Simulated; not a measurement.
**GaAs/InP: band offsets and transmission through a thin layer**

Is the second crystal in GaAs/InP a barrier for electrons, for holes, or both? The lead is GaAs zinc blende(111) and the layer set into it InP zinc blende(111), on a common net of side 4.214 Å (+3.6 % and +0.0 % against typed lattice constants near PBE's). Layer spacings come from each crystal relaxed along the normal on that net, and the joins take bond lengths estimated from both crystals. The first steps treat the bulk crystals alone. r2SCAN has lattice constants of its own, so the true strain differs.

Method: r2SCAN DFT, plane waves, PAW files, in the first sound run; inputs show where later runs differ.

Most raw output is cut from this account.

## 1. The structure

It takes space group F-43m (No. 216, cubic). The conventional cell has a = 5.960 Å, b = 5.960 Å, c = 5.960 Å, α = 90.00°, β = 90.00°, γ = 90.00°. Nearest to In lie 4 P at 2.58 Å. Nearest to P lie 4 In at 2.58 Å. Farther neighbours are not listed.

## 2. Relaxing along the normal, strain -0.0001, crystal InP zinc blende(111)

The crystal is held to the common net and relaxed along the normal.

Input file input.yaml:

```yaml
crystal:
  lattice:
    - [4.214, 0.0, 0.0]
    - [-2.107, 3.6494310515, 0.0]
    - [0.0, 0.0, 10.323633939]
  atoms:
    - { symbol: In, position: [0.0, 0.0, 0.0] }
    - { symbol: P, position: [0.0, 0.0, 0.25] }
    - { symbol: In, position: [0.3333333333, 0.6666666667, 0.3333333333] }
    - { symbol: P, position: [0.3333333333, 0.6666666667, 0.5833333333] }
    - { symbol: In, position: [0.6666666667, 0.3333333333, 0.6666666667] }
    - { symbol: P, position: [0.6666666667, 0.3333333333, 0.9166666667] }
kpoints:
  mp_grid: { grid: [6, 6, 4] }
scf:
  occupations: { method: fixed }
  max_iter: 120
hamiltonian:
  xc: r2scan
output: {}
relax:
  f_tol: 0.01
  max_steps: 40
  cell: { fix: [a, b, angles] }
```

Started as:

```console
$ dft run input.yaml --threads 4 --pin off --max-ram 10240MiB --backend cpu --events-out ev --progress --plain --runs-dir out
```

The job ended after 17 s (4 threads of Arm Neoverse V2, shared host; peak memory 0.75 GiB; 64 s of CPU time).

Step by step:

```
step  energy less that of the first step (eV)  largest force component (eV/Å)  pressure (GPa)  volume (Å³)
   1                                   0.0000                          0.0015           -1.72       158.76
   2                                  -0.0099                          0.0201           -0.37       155.41
   3                                  -0.0128                          0.0084           -0.83       156.51
  4*                                  -0.0126                          0.0084           -0.83       156.51
```

Relaxation steps marked * repeat the geometry before them on a plane-wave basis chosen anew for their cell, so energy and pressure can jump there.

Forces are held to the 18 operations that the run works with; a distortion that breaks them can't arise in this run.

```
     cell as run  before   after  change
           a (Å)   4.214   4.214  -0.0 %
           b (Å)   4.214   4.214  -0.0 %
           c (Å)  10.324  10.177  -1.4 %
volume (Å³/atom)   26.46   26.08  -1.4 %
```

Final coordinates:

```xyz
6
Lattice="4.2140 0.0000 0.0000 -2.1070 3.6494 0.0000 0.0000 0.0000 10.1770" Properties=species:S:1:pos:R:3 pbc="T T T"
In    0.0000    0.0000   -0.0083
P     0.0000    0.0000    2.5526
In    0.0000    2.4330    3.3840
P     0.0000    2.4330    5.9449
In    2.1070    1.2165    6.7764
P     2.1070    1.2165    9.3373
```

This step gave:

* free energy: -19115.1928 eV
* Fermi energy: 6.431 eV
* pressure: -0.8276 GPa

The relaxation ends with a largest force component of 0.0084 eV/Å.

## 3. The bulk crystal and its band edges, strain -0.0001, crystal InP zinc blende(111)

The band edges of this cell are searched, off the mesh as well.

Input file input.yaml:

```yaml
crystal:
  lattice:
    - [4.214, 0.0, 0.0]
    - [-2.107, 3.6494310515, 0.0]
    - [0.0, 0.0, 10.1770220373]
  atoms:
    - { symbol: In, position: [0.0, 0.0, -0.0008177765] }
    - { symbol: P, position: [0.0, 0.0, 0.2508177765] }
    - { symbol: In, position: [0.3333333333, 0.6666666667, 0.3325155569] }
    - { symbol: P, position: [0.3333333333, 0.6666666667, 0.5841511098] }
    - { symbol: In, position: [0.6666666667, 0.3333333333, 0.6658488902] }
    - { symbol: P, position: [0.6666666667, 0.3333333333, 0.9174844431] }
kpoints:
  mp_grid: { grid: [8, 8, 4] }
  band_path: { path: [VBM, CBM], npoints: 24 }
scf:
  occupations: { method: fixed }
  max_iter: 120
hamiltonian:
  xc: r2scan
output:
  eigenvalues: true
checkpoint:
  write: InP.run
  compress: false
  write_wavefunctions: false
```

The job ended after 19 s (4 threads; peak memory 0.74 GiB).

Numbers from this step:

```
free energy         : -19115.2056 eV
Fermi energy        : 6.429 eV
gap on the k-mesh   : 0.8918 eV
gap on path         : 0.8918 eV, by band count; negative where bands overlap
edge places on path : 0, 0 1/A along the path
```

Levels at VBM (eV): -4.54, -4.54, -0.87, -0.87, -0.87, -0.87, -0.09, -0.09, 0.00, 0.89, 1.75, 1.75, 4.32, 4.32, 4.47.

The searched edges give 0.892 eV, as on the mesh.

## 4. Relaxing along the normal, strain 0.0364, crystal GaAs zinc blende(111)

System of this step: GaAs. The structure is trigonal, space group R3m (No. 160). The conventional cell has a = 4.214 Å, b = 4.214 Å, c = 9.705 Å, α = 90.00°, β = 90.00°, γ = 120.00°. Nearest to Ga lie 4 As at 2.43 to 2.56 Å. Nearest to As lie 4 Ga at 2.43 to 2.56 Å. Farther neighbours are not listed.

Input file input.yaml:

```yaml
crystal:
  lattice:
    - [4.214, 0.0, 0.0]
    - [-2.107, 3.6494310515, 0.0]
    - [0.0, 0.0, 9.7052918007]
  atoms:
    - { symbol: Ga, position: [0.0, 0.0, 0.0] }
    - { symbol: As, position: [0.0, 0.0, 0.25] }
    - { symbol: Ga, position: [0.3333333333, 0.6666666667, 0.3333333333] }
    - { symbol: As, position: [0.3333333333, 0.6666666667, 0.5833333333] }
    - { symbol: Ga, position: [0.6666666667, 0.3333333333, 0.6666666667] }
    - { symbol: As, position: [0.6666666667, 0.3333333333, 0.9166666667] }
kpoints:
  mp_grid: { grid: [6, 6, 4] }
scf:
  occupations: { method: fixed }
  max_iter: 120
hamiltonian:
  xc: r2scan
output: {}
relax:
  f_tol: 0.01
  max_steps: 40
  cell: { fix: [a, b, angles] }
```

Run time: 28 s. Hardware: 4 threads; peak memory 0.78 GiB.

The steps of the relaxation:

```
step  energy less that of the first step (eV)  largest force component (eV/Å)  pressure (GPa)  volume (Å³)
   1                                   0.0000                          0.4104           -4.85       149.25
   2                                  -0.0241                          0.0494           -3.97       146.06
   3                                  -0.0326                          0.0159           -4.50       147.61
   4                                  -0.0327                          0.0057           -4.58       147.83
  5*                                  -0.0324                          0.0057           -4.59       147.83
```

Relaxation steps marked * repeat the geometry before them on a plane-wave basis chosen anew for their cell, so energy and pressure can jump there.

The run keeps the 18 symmetry operations that it works with, so distortions that break them were not tested.

```
conventional cell, symmetrised  before  after  change
                         a (Å)   4.214  4.214  -0.0 %
                         b (Å)   4.214  4.214  -0.0 %
                         c (Å)   9.705  9.612  -1.0 %
              volume (Å³/atom)   24.88  24.64  -1.0 %
```

The atoms that moved most (Å, as changes of fractional coordinates times the final cell):

```
atom     dx     dy      dz  length
 As6  0.000  0.000   0.027   0.027
 Ga5  0.000  0.000  -0.027   0.027
 Ga1  0.000  0.000  -0.027   0.027
 As2  0.000  0.000   0.027   0.027
 As4  0.000  0.000   0.027   0.027
 Ga3  0.000  0.000  -0.027   0.027
```

Final coordinates:

```xyz
6
Lattice="4.2140 0.0000 0.0000 -2.1070 3.6494 0.0000 0.0000 0.0000 9.6124" Properties=species:S:1:pos:R:3 pbc="T T T"
Ga    0.0000    0.0000   -0.0270
As    0.0000    0.0000    2.4301
Ga    0.0000    2.4330    3.1771
As    0.0000    2.4330    5.6342
Ga    2.1070    1.2165    6.3813
As    2.1070    1.2165    8.8384
```

Numbers from this step:

```yaml
free_energy: -25966.9094 eV
fermi_energy: 6.840 eV
pressure: -4.586 GPa
```

The relaxation ends with a largest force component of 0.0057 eV/Å.

## 5. Band edges, strain 0.0364, crystal GaAs zinc blende(111)

The band edges of the next crystal.

Input file input.yaml:

```yaml
crystal:
  lattice:
    - [4.214, 0.0, 0.0]
    - [-2.107, 3.6494310515, 0.0]
    - [0.0, 0.0, 9.6123937658]
  atoms:
    - { symbol: Ga, position: [0.0, 0.0, -0.002808285] }
    - { symbol: As, position: [0.0, 0.0, 0.252808285] }
    - { symbol: Ga, position: [0.3333333333, 0.6666666667, 0.3305250484] }
    - { symbol: As, position: [0.3333333333, 0.6666666667, 0.5861416183] }
    - { symbol: Ga, position: [0.6666666667, 0.3333333333, 0.6638583817] }
    - { symbol: As, position: [0.6666666667, 0.3333333333, 0.9194749516] }
kpoints:
  mp_grid: { grid: [8, 8, 4] }
  band_path: { path: [VBM, CBM], npoints: 24 }
scf:
  occupations: { method: fixed }
  max_iter: 120
hamiltonian:
  xc: r2scan
output:
  eigenvalues: true
checkpoint:
  write: GaAs.run
  compress: false
  write_wavefunctions: false
```

Wall time 40 s (4 threads); peak memory 0.82 GiB; 2.6 min of CPU time.

This step gave:

| Quantity | Value |
| --- | --- |
| free energy | -25966.9290 eV |
| Fermi energy | 6.839 eV |
| gap on the k-mesh | 0.3995 eV |
| gap on path | 0.2596 eV, by band count; negative where bands overlap |
| edge places on path | 0, 0.06989 1/A along the path |

The electronic bands at the labelled points (eV, zero at the Fermi level (highest filled level under fixed occupations); # counts the bands kept):

```
  point     #5     #6     #7     #8    #9   #10   #11   #12
    VBM  -1.12  -1.12  -0.64  -0.19  0.14  0.69  0.89  0.89
halfway  -1.12  -1.12  -0.35  -0.16  0.10  0.48  0.77  0.77
    CBM  -1.16  -1.16  -0.15  -0.15  0.00  0.40  0.73  0.73
```

The searched edges give 0.260 eV, under the 0.399 eV of the mesh, which misses an edge.

(Part 1 of 3 ends here.)

[Logs are printed without paths, hosts, clocks, repeated set-up lines and the standing remarks that a program may print on its own settings, such as how far it seeks lower states.]

[Hosts, paths, dates, database ids (printed as entryN), source tags and the programs' standing remarks are cut or masked in the printed files.]
